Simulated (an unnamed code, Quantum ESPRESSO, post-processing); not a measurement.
# 1T-GeS2, layer by layer, part 5 of 8

Aim: screening, gap and ionisation potential of 1T-GeS2 against the number of layers.

Quantum ESPRESSO 7.5; plane-wave DFT, RPBE, GBRV ultrasoft pseudopotentials made under PBE; geometry by the unnamed code with PAW datasets.

So far. Step 7 (Bands along a path, 1 layer: no field): Along this path the valence top lies between Γ and M and the conduction bottom at M. Step 13 (Electrostatic potential, 2 layers): The slope in the vacuum is 0.100 eV/Å for an applied 0.10 V/Å, as it should be.

**14. Band structure, 2 layers: no field**

File n2.f0.bands.in:

```
&control
  prefix = 'n2.f0.bands'
  outdir = './out'
  pseudo_dir = './pseudo'
  calculation = 'bands'
  tefield = .true.
  dipfield = .true.
/
&system
  ibrav = 0
  nat = 6
  ntyp = 2
  ecutwfc = 40
  ecutrho = 200
  input_dft = 'rpbe'
  occupations = 'smearing'
  smearing = 'fd'
  degauss = 0.004
  edir = 3
  emaxpos = 0.97
  eopreg = 0.04
  eamp = 0.0
  nbnd = 30
/
&electrons
  conv_thr = 1e-07
  mixing_beta = 0.4
  electron_maxstep = 120
  mixing_mode = 'local-TF'
/
ATOMIC_SPECIES
  S   32.0600  s_pbe_v1.4.uspp.F.UPF
  Ge  72.6300  ge_pbe_v1.4.uspp.F.UPF
CELL_PARAMETERS angstrom
  3.41493608189011 -0.00000000000000 -0.00000000000000
  -1.70746804094505 2.95742139921693 -0.00000000000000
  -0.00000000000000 -0.00000000000000 23.87770876400000
ATOMIC_POSITIONS crystal
  S   0.666666666667 0.333333333333 0.321248595456
  Ge  -0.000000000000 0.000000000000 0.379766379382
  S   0.333333333333 0.666666666667 0.438194697908
  S   0.666666666667 0.333333333333 0.561805330931
  Ge  0.000000000000 -0.000000000000 0.620233530684
  S   0.333333333333 0.666666666667 0.678751465640
K_POINTS crystal_b
4
  0.0000000000 0.0000000000 0.0000000000 12
  0.5000000000 0.0000000000 0.0000000000 12
  0.3333333333 0.3333333333 0.0000000000 12
  0.0000000000 0.0000000000 0.0000000000 1
```

Run with:

```
$ cp -r out/n2.f0.save out/n2.f0.bands.save
$ cp out/n2.f0.xml out/n2.f0.bands.xml
$ OMP_NUM_THREADS=1 mpirun -n 4 pw.x -nk 4 -in n2.f0.bands.in > n2.f0.bands.out
```

What it wrote:

```text
[banner, memory and clock lines left out]
Program PWSCF v.7.5 starts

          URL

     Presently no symmetry can be used with electric field

     IMPORTANT: XC functional enforced from input :
     Exchange-correlation= RPBE
                           (   1   4  44   4   0   0   0)
     Any further DFT definition will be discarded
     Please, verify this is what you really want

     Atomic positions and unit cell read from directory:
     ./out/n2.f0.bands.save/

     G-vector sticks info

     bravais-lattice index     =            0
     lattice parameter (alat)  =       6.4533  a.u.
     unit-cell volume          =    1627.3653 (a.u.)^3
     number of atoms/cell      =            6
     number of atomic types    =            2
     number of electrons       =        52.00
     number of Kohn-Sham states=           30
     kinetic-energy cutoff     =      40.0000  Ry
     charge density cutoff     =     200.0000  Ry
     Exchange-correlation= RPBE
                           (   1   4  44   4   0   0   0)

     celldm(1)=   6.453294  celldm(2)=   0.000000  celldm(3)=   0.000000
     celldm(4)=   0.000000  celldm(5)=   0.000000  celldm(6)=   0.000000

     crystal axes: (cart. coord. in units of alat)
               a(1) = (   1.000000  -0.000000  -0.000000 )
               a(2) = (  -0.500000   0.866025  -0.000000 )
               a(3) = (  -0.000000  -0.000000   6.992139 )

     reciprocal axes: (cart. coord. in units 2 pi/alat)
               b(1) = (  1.000000  0.577350  0.000000 )
               b(2) = (  0.000000  1.154701  0.000000 )
               b(3) = (  0.000000  0.000000  0.143018 )

     PseudoPot. # 1 for S  read from file:
     ./pseudo/s_pbe_v1.4.uspp.F.UPF
     Pseudo is Ultrasoft + core correction, Zval =  6.0
     Generated by new atomic code, or converted to UPF format
     Using radial grid of  907 points,  6 beta functions with:
                l(1) =   0
                l(2) =   0
                l(3) =   1
                l(4) =   1
                l(5) =   2
                l(6) =   2
     Q(r) pseudized with  8 coefficients,  rinner =    1.300   1.300   1.300
                                                       1.300   1.300

     PseudoPot. # 2 for Ge read from file:
     ./pseudo/ge_pbe_v1.4.uspp.F.UPF
     Pseudo is Ultrasoft + core correction, Zval = 14.0
     Generated by new atomic code, or converted to UPF format
     Using radial grid of  873 points,  6 beta functions with:
                l(1) =   0
                l(2) =   0
                l(3) =   1
                l(4) =   1
                l(5) =   2
                l(6) =   2
     Q(r) pseudized with  8 coefficients,  rinner =    1.400   1.400   1.400
                                                       1.400   1.400

     atomic species   valence    mass     pseudopotential
     S                 6.00    32.06000     S ( 1.00)
     Ge               14.00    72.63000     Ge( 1.00)

     No symmetry found

   Cartesian axes

     site n.     atom                  positions (alat units)
         1        S      tau(   1) = (   0.5000000   0.2886751   2.2462149  )
         2        Ge     tau(   2) = (  -0.0000000   0.0000000   2.6553794  )
         3        S      tau(   3) = (  -0.0000000   0.5773503   3.0639184  )
         4        S      tau(   4) = (   0.5000000   0.2886751   3.9282211  )
         5        Ge     tau(   5) = (   0.0000000  -0.0000000   4.3367592  )
         6        S      tau(   6) = (  -0.0000000   0.5773503   4.7459248  )

     number of k points=    37  Fermi-Dirac smearing, width (Ry)=  0.0040
                       cart. coord. in units 2pi/alat
        k(    1) = (   0.0000000   0.0000000   0.0000000), wk =   0.0540541
        k(    2) = (   0.0416667   0.0240563   0.0000000), wk =   0.0540541
        k(    3) = (   0.0833333   0.0481125   0.0000000), wk =   0.0540541
        k(    4) = (   0.1250000   0.0721688   0.0000000), wk =   0.0540541
        k(    5) = (   0.1666667   0.0962250   0.0000000), wk =   0.0540541
        k(    6) = (   0.2083333   0.1202813   0.0000000), wk =   0.0540541
        k(    7) = (   0.2500000   0.1443376   0.0000000), wk =   0.0540541
        k(    8) = (   0.2916667   0.1683938   0.0000000), wk =   0.0540541
        k(    9) = (   0.3333333   0.1924501   0.0000000), wk =   0.0540541
        k(   10) = (   0.3750000   0.2165064   0.0000000), wk =   0.0540541
        k(   11) = (   0.4166667   0.2405626   0.0000000), wk =   0.0540541
        k(   12) = (   0.4583333   0.2646189   0.0000000), wk =   0.0540541
        k(   13) = (   0.5000000   0.2886751   0.0000000), wk =   0.0540541
        k(   14) = (   0.4861111   0.3127314   0.0000000), wk =   0.0540541
        k(   15) = (   0.4722222   0.3367877   0.0000000), wk =   0.0540541
        k(   16) = (   0.4583333   0.3608439   0.0000000), wk =   0.0540541
        k(   17) = (   0.4444444   0.3849002   0.0000000), wk =   0.0540541
        k(   18) = (   0.4305556   0.4089564   0.0000000), wk =   0.0540541
        k(   19) = (   0.4166667   0.4330127   0.0000000), wk =   0.0540541
        k(   20) = (   0.4027778   0.4570690   0.0000000), wk =   0.0540541
        k(   21) = (   0.3888889   0.4811252   0.0000000), wk =   0.0540541
        k(   22) = (   0.3750000   0.5051815   0.0000000), wk =   0.0540541
        k(   23) = (   0.3611111   0.5292377   0.0000000), wk =   0.0540541
        k(   24) = (   0.3472222   0.5532940   0.0000000), wk =   0.0540541
        k(   25) = (   0.3333333   0.5773503   0.0000000), wk =   0.0540541
        k(   26) = (   0.3055556   0.5292377   0.0000000), wk =   0.0540541
        k(   27) = (   0.2777778   0.4811252   0.0000000), wk =   0.0540541
        k(   28) = (   0.2500000   0.4330127   0.0000000), wk =   0.0540541
        k(   29) = (   0.2222222   0.3849002   0.0000000), wk =   0.0540541
        k(   30) = (   0.1944444   0.3367877   0.0000000), wk =   0.0540541
        k(   31) = (   0.1666667   0.2886751   0.0000000), wk =   0.0540541
        k(   32) = (   0.1388889   0.2405626   0.0000000), wk =   0.0540541
        k(   33) = (   0.1111111   0.1924501   0.0000000), wk =   0.0540541
        k(   34) = (   0.0833333   0.1443376   0.0000000), wk =   0.0540541
        k(   35) = (   0.0555556   0.0962250   0.0000000), wk =   0.0540541
        k(   36) = (   0.0277778   0.0481125   0.0000000), wk =   0.0540541
        k(   37) = (   0.0000000   0.0000000   0.0000000), wk =   0.0540541

     Dense  grid:    78005 G-vectors     FFT dimensions: (  30,  30, 216)

     Smooth grid:    55399 G-vectors     FFT dimensions: (  25,  25, 192)

     The potential is recalculated from file :
     ./out/n2.f0.bands.save/charge-density

[...]
-0.6580  -0.5504   0.9555   1.1081   4.9784   5.1509

          k = 0.4583 0.3608 0.0000 (  6916 PWs)   bands (ev):

   -24.4951 -24.4949 -24.4584 -24.4582 -24.4500 -24.4497 -24.4265 -24.4263
   -24.4210 -24.4208 -12.2229 -12.1682 -11.7657 -11.7442  -8.1269  -8.0413
    -5.3818  -5.1716  -3.2418  -3.1964  -2.8513  -2.4871  -1.1065  -0.8585
    -0.7398  -0.6613   1.1602   1.2888   5.2256   5.3697

          k = 0.4444 0.3849 0.0000 (  6902 PWs)   bands (ev):

   -24.4937 -24.4935 -24.4597 -24.4594 -24.4491 -24.4489 -24.4273 -24.4270
   -24.4212 -24.4209 -12.1853 -12.1321 -11.7369 -11.7161  -8.1477  -8.0748
    -5.3277  -5.1171  -3.4860  -3.4089  -2.8783  -2.5949  -1.1128  -0.9867
    -0.8166  -0.6903   1.4009   1.4831   5.5283   5.6164

          k = 0.4306 0.4090 0.0000 (  6912 PWs)   bands (ev):

   -24.4921 -24.4918 -24.4613 -24.4610 -24.4481 -24.4478 -24.4282 -24.4280
   -24.4213 -24.4211 -12.1382 -12.0869 -11.7026 -11.6829  -8.1773  -8.1199
    -5.2586  -5.0473  -3.7345  -3.6240  -2.9267  -2.7476  -1.1618  -1.1221
    -0.8728  -0.6780   1.6481   1.6577   5.7288   5.7912

          k = 0.4167 0.4330 0.0000 (  6928 PWs)   bands (ev):

   -24.4901 -24.4899 -24.4631 -24.4628 -24.4468 -24.4465 -24.4293 -24.4291
   -24.4215 -24.4213 -12.0823 -12.0336 -11.6654 -11.6472  -8.2168  -8.1768
    -5.1751  -4.9628  -3.9673  -3.8244  -3.0089  -2.9405  -1.3191  -1.1298
    -0.9064  -0.6633   1.7897   1.8775   5.7930   5.8291

          k = 0.4028 0.4571 0.0000 (  6938 PWs)   bands (ev):

   -24.4880 -24.4877 -24.4651 -24.4649 -24.4454 -24.4451 -24.4306 -24.4303
   -24.4217 -24.4215 -12.0190 -11.9735 -11.6284 -11.6125  -8.2662  -8.2443
    -5.0778  -4.8641  -4.1709  -3.9977  -3.1630  -3.1338  -1.4317  -1.1327
    -0.9228  -0.6543   1.8699   2.0710   5.7336   5.8352

          k = 0.3889 0.4811 0.0000 (  6924 PWs)   bands (ev):

   -24.4857 -24.4855 -24.4674 -24.4671 -24.4438 -24.4435 -24.4319 -24.4316
   -24.4219 -24.4217 -11.9495 -11.9082 -11.5959 -11.5833  -8.3234  -8.3185
    -4.9679  -4.7521  -4.3362  -4.1361  -3.4016  -3.2998  -1.4898  -1.1353
    -0.9255  -0.6538   1.9030   2.2185   5.6580   5.8702

          k = 0.3750 0.5052 0.0000 (  6942 PWs)   bands (ev):

   -24.4834 -24.4831 -24.4697 -24.4694 -24.4422 -24.4419 -24.4333 -24.4330
   -24.4221 -24.4219 -11.8758 -11.8395 -11.5734 -11.5652  -8.3930  -8.3835
    -4.8476  -4.6283  -4.4581  -4.2356  -3.6424  -3.4949  -1.4977  -1.1489
    -0.9117  -0.6642   1.9032   2.3179   5.6229   5.8913

          k = 0.3611 0.5292 0.0000 (  6938 PWs)   bands (ev):

   -24.4811 -24.4808 -24.4720 -24.4718 -24.4405 -24.4402 -24.4347 -24.4344
   -24.4223 -24.4221 -11.7998 -11.7697 -11.5672 -11.5648  -8.4588  -8.4387
    -4.7222  -4.5361  -4.4956  -4.2957  -3.8705  -3.7002  -1.4656  -1.1841
    -0.8793  -0.6874   1.8874   2.3747   5.6319   5.8864

          k = 0.3472 0.5533 0.0000 (  6938 PWs)   bands (ev):

   -24.4788 -24.4785 -24.4743 -24.4741 -24.4389 -24.4386 -24.4361 -24.4358
   -24.4224 -24.4222 -11.7246 -11.7024 -11.5878 -11.5832  -8.5054  -8.4792
    -4.6086  -4.5699  -4.3687  -4.3184  -4.0608  -3.8887  -1.4042  -1.2431
    -0.8319  -0.7247   1.8706   2.3997   5.6818   5.8450

          k = 0.3333 0.5774 0.0000 (  6942 PWs)   bands (ev):

   -24.4766 -24.4765 -24.4764 -24.4762 -24.4375 -24.4374 -24.4372 -24.4372
   -24.4225 -24.4222 -11.6628 -11.6627 -11.6176 -11.6173  -8.5227  -8.4947
    -4.5649  -4.5649  -4.3098  -4.3098  -4.1468  -3.9850  -1.3229  -1.3229
    -0.7762  -0.7761   1.8635   2.4054   5.7651   5.7651

          k = 0.3056 0.5292 0.0000 (  6938 PWs)   bands (ev):

   -24.4805 -24.4803 -24.4725 -24.4722 -24.4400 -24.4397 -24.4353 -24.4351
   -24.4223 -24.4220 -11.8588 -11.8257 -11.5247 -11.5165  -8.4441  -8.4210
    -4.7589  -4.5525  -4.4373  -4.2157  -3.9180  -3.7338  -1.5223  -1.1395
    -0.9024  -0.6619   1.8979   2.4006   5.5354   5.9823

          k = 0.2778 0.4811 0.0000 (  6940 PWs)   bands (ev):

   -24.4835 -24.4832 -24.4690 -24.4688 -24.4421 -24.4418 -24.4344 -24.4342
   -24.4218 -24.4216 -12.1824 -12.1331 -11.4689 -11.4326  -8.2097  -8.1942
    -4.9239  -4.7406  -4.2383  -4.0621  -3.5369  -3.3426  -1.7204  -1.1523
    -0.8434  -0.5735   1.9967   2.4116   5.3181   5.9420

          k = 0.2500 0.4330 0.0000 (  6904 PWs)   bands (ev):

   -24.4852 -24.4850 -24.4662 -24.4660 -24.4435 -24.4433 -24.4345 -24.4343
   -24.4218 -24.4215 -12.5740 -12.5136 -11.4790 -11.4107  -7.8505  -7.8379
    -4.9316  -4.7814  -3.9808  -3.9142  -3.1165  -2.9156  -1.8353  -1.3034
    -0.6401  -0.5364   2.1358   2.4457   5.1964   5.6827

          k = 0.2222 0.3849 0.0000 (  6941 PWs)   bands (ev):

   -24.4857 -24.4854 -24.4643 -24.4640 -24.4443 -24.4441 -24.4351 -24.4349
   -24.4226 -24.4223 -12.9877 -12.9205 -11.5575 -11.4570  -7.4131  -7.3925
    -4.7658  -4.6478  -3.8218  -3.7191  -2.6842  -2.4747  -1.7937  -1.3889
    -0.5602  -0.4622   2.2875   2.4916   5.1932   5.4943

          k = 0.1944 0.3368 0.0000 (  6949 PWs)   bands (ev):

   -24.4848 -24.4846 -24.4632 -24.4629 -24.4444 -24.4442 -24.4359 -24.4357
   -24.4245 -24.4242 -13.3911 -13.3199 -11.6915 -11.5623  -6.9530  -6.9030
    -4.4394  -4.3453  -3.7644  -3.4886  -2.2648  -2.0400  -1.5866  -1.3449
    -0.6329  -0.3387   2.4348   2.5419   5.2714   5.3998

          k = 0.1667 0.2887 0.0000 (  6981 PWs)   bands (ev):

   -24.4830 -24.4827 -24.4630 -24.4627 -24.4439 -24.4436 -24.4367 -24.4364
   -24.4273 -24.4271 -13.7637 -13.6902 -11.8593 -11.7069  -6.5418  -6.4231
    -3.9896  -3.8960  -3.6310  -3.2759  -1.8920  -1.6321  -1.2762  -1.1606
    -0.7182  -0.2764   2.5768   2.6019   5.3267   5.3591

          k = 0.1389 0.2406 0.0000 (  6999 PWs)   bands (ev):

   -24.4805 -24.4802 -24.4638 -24.4635 -24.4428 -24.4425 -24.4373 -24.4370
   -24.4307 -24.4304 -14.0925 -14.0176 -12.0378 -11.8679  -6.2558  -6.0172
    -3.5026  -3.3308  -3.2555  -3.0054  -1.6222  -1.2690  -0.9470  -0.8916
    -0.7456  -0.2634   2.6864   2.7216   5.2509   5.2892

          k = 0.1111 0.1925 0.0000 (  6995 PWs)   bands (ev):

   -24.4778 -24.4775 -24.4653 -24.4650 -24.4413 -24.4410 -24.4379 -24.4376
   -24.4338 -24.4336 -14.3692 -14.2935 -12.2072 -12.0248  -6.1202  -5.7376
    -2.9700  -2.6959  -2.6448  -2.5885  -1.5130  -0.9705  -0.7191  -0.6203
    -0.5903  -0.2708   2.8047   2.8608   5.0755   5.1412

          k = 0.0833 0.1443 0.0000 (  7003 PWs)   bands (ev):

   -24.4752 -24.4749 -24.4673 -24.4671 -24.4397 -24.4395 -24.4389 -24.4386
   -24.4359 -24.4357 -14.5885 -14.5124 -12.3525 -12.1614  -6.0898  -5.5860
    -2.3320  -2.0875  -1.9808  -1.9651  -1.4952  -0.7641  -0.5525  -0.4217
    -0.3699  -0.2497   2.9247   2.9314   4.8729   4.9374

          k = 0.0556 0.0962 0.0000 (  7015 PWs)   bands (ev):

   -24.4731 -24.4729 -24.4693 -24.4691 -24.4404 -24.4401 -24.4383 -24.4380
   -24.4367 -24.4364 -14.7471 -14.6708 -12.4631 -12.2664  -6.1051  -5.5213
    -1.8068  -1.4721  -1.4689  -1.3050  -1.2183  -0.6668  -0.4020  -0.3236
    -0.2286  -0.1798   2.7827   2.9821   4.6470   4.6647

          k = 0.0278 0.0481 0.0000 (  7021 PWs)   bands (ev):

   -24.4718 -24.4716 -24.4708 -24.4706 -24.4415 -24.4412 -24.4373 -24.4371
   -24.4369 -24.4367 -14.8430 -14.7665 -12.5321 -12.3322  -6.1270  -5.4998
    -1.7456  -0.9262  -0.8927  -0.7749  -0.7559  -0.6359  -0.2825  -0.2744
    -0.1906  -0.1596   2.4664   2.8917   4.3173   4.3404

          k = 0.0000 0.0000 0.0000 (  7027 PWs)   bands (ev):

   -24.4714 -24.4714 -24.4711 -24.4711 -24.4419 -24.4416 -24.4370 -24.4370
   -24.4367 -24.4367 -14.8751 -14.7986 -12.5555 -12.3546  -6.1362  -5.4954
    -1.7499  -0.7014  -0.5913  -0.5913  -0.5544  -0.5544  -0.2571  -0.2571
    -0.2046  -0.2046   2.2872   2.8099   4.1448   4.1683

     XML data file, pseudopotentials, collected wavefunctions

Note: The following floating-point exceptions are signalling: IEEE_UNDERFLOW_FLAG
Note: The following floating-point exceptions are signalling: IEEE_UNDERFLOW_FLAG
Note: The following floating-point exceptions are signalling: IEEE_UNDERFLOW_FLAG
Note: The following floating-point exceptions are signalling: IEEE_UNDERFLOW_FLAG
[key lines of the parts left out:]
Dipole field          0.0000 Ry au,
```

Numbers from this step:

| Property | Result |
| --- | --- |
| dipole along the normal | 2.08e-5 e·Å |
| valence top, on the run's zero | -0.001159 eV |
| conduction bottom, on the run's zero | 0.7675 eV |
| gap by band count | 0.7687 eV |

Band numbers count within the set of bands kept for display. The electronic bands at the labelled points (eV, zero at the highest filled level of the SCF mesh; v1 is the highest filled band, c1 the lowest empty one):

```
  point     v4     v3     v2     v1    c1    c2    c3    c4
      Γ  -0.25  -0.25  -0.20  -0.20  2.29  2.81  4.15  4.17
halfway  -1.27  -0.53  -0.23  -0.10  1.99  2.26  5.10  5.31
      M  -1.10  -0.87  -0.57  -0.41  0.77  0.93  4.76  4.96
halfway  -1.32  -1.13  -0.90  -0.66  1.79  1.88  5.80  5.83
      K  -1.32  -1.32  -0.77  -0.77  1.87  2.41  5.77  5.77
halfway  -1.27  -1.16  -0.72  -0.27  2.58  2.60  5.33  5.36
      Γ  -0.25  -0.25  -0.20  -0.20  2.29  2.81  4.15  4.17
```

Along this path the valence top lies between Γ and M and the conduction bottom at M.

**15. Polarisability from the dipole between 0 and 0.1 V/A, 2 layers**

Numbers from this step:

* polarisability a cell: 7.768 Å³
* sheet polarisability 4πα/A: 9.665 Å

The change of the potential energy, second field less first by z:

```
z (Å)  change of the potential energy, second field less first (eV)
  0.0                                                        -0.355
  0.5                                                        -0.660
  1.0                                                        -0.610
  1.5                                                        -0.560
  2.0                                                        -0.510
  2.5                                                        -0.460
  3.0                                                        -0.410
  3.5                                                        -0.360
  4.0                                                        -0.310
  4.5                                                        -0.260
  5.0                                                        -0.211
  5.5                                                        -0.163
  6.0                                                        -0.118
  6.5                                                       -0.0810
  7.0                                                       -0.0583
  7.5                                                       -0.0487
  8.0                                                       -0.0458
  8.5                                                       -0.0456
  9.0                                                       -0.0414
  9.5                                                       -0.0361
 10.0                                                       -0.0352
 10.5                                                       -0.0341
 11.0                                                       -0.0284
 11.5                                                       -0.0162
 12.0                                                       0.00239
 12.5                                                        0.0199
 13.0                                                        0.0301
 13.5                                                        0.0345
 14.0                                                        0.0350
 14.5                                                        0.0369
 15.0                                                        0.0428
 15.5                                                        0.0459
 16.0                                                        0.0462
 16.5                                                        0.0506
 17.0                                                        0.0629
 17.5                                                        0.0898
 18.0                                                         0.130
 18.5                                                         0.176
 19.0                                                         0.224
 19.5                                                         0.274
 20.0                                                         0.324
 20.5                                                         0.374
 21.0                                                         0.424
 21.5                                                         0.474
 22.0                                                         0.524
 22.5                                                         0.574
 23.0                                                         0.624
 23.5                                                         0.170
```

(Part 5 of 8 ends here.)

[Logs are printed without paths, hosts, clocks, repeated set-up lines and the standing remarks that a program may print on its own settings, such as how far it seeks lower states.]

[Hosts, paths, dates, database ids (printed as entryN), source tags and the programs' standing remarks are cut or masked in the printed files.]

[Maps of the electrostatic potential energy from the unnamed code leave out the sawtooth potential of an applied field or a dipole correction, so their vacuum need not be flat; planar profiles and work functions include it.]
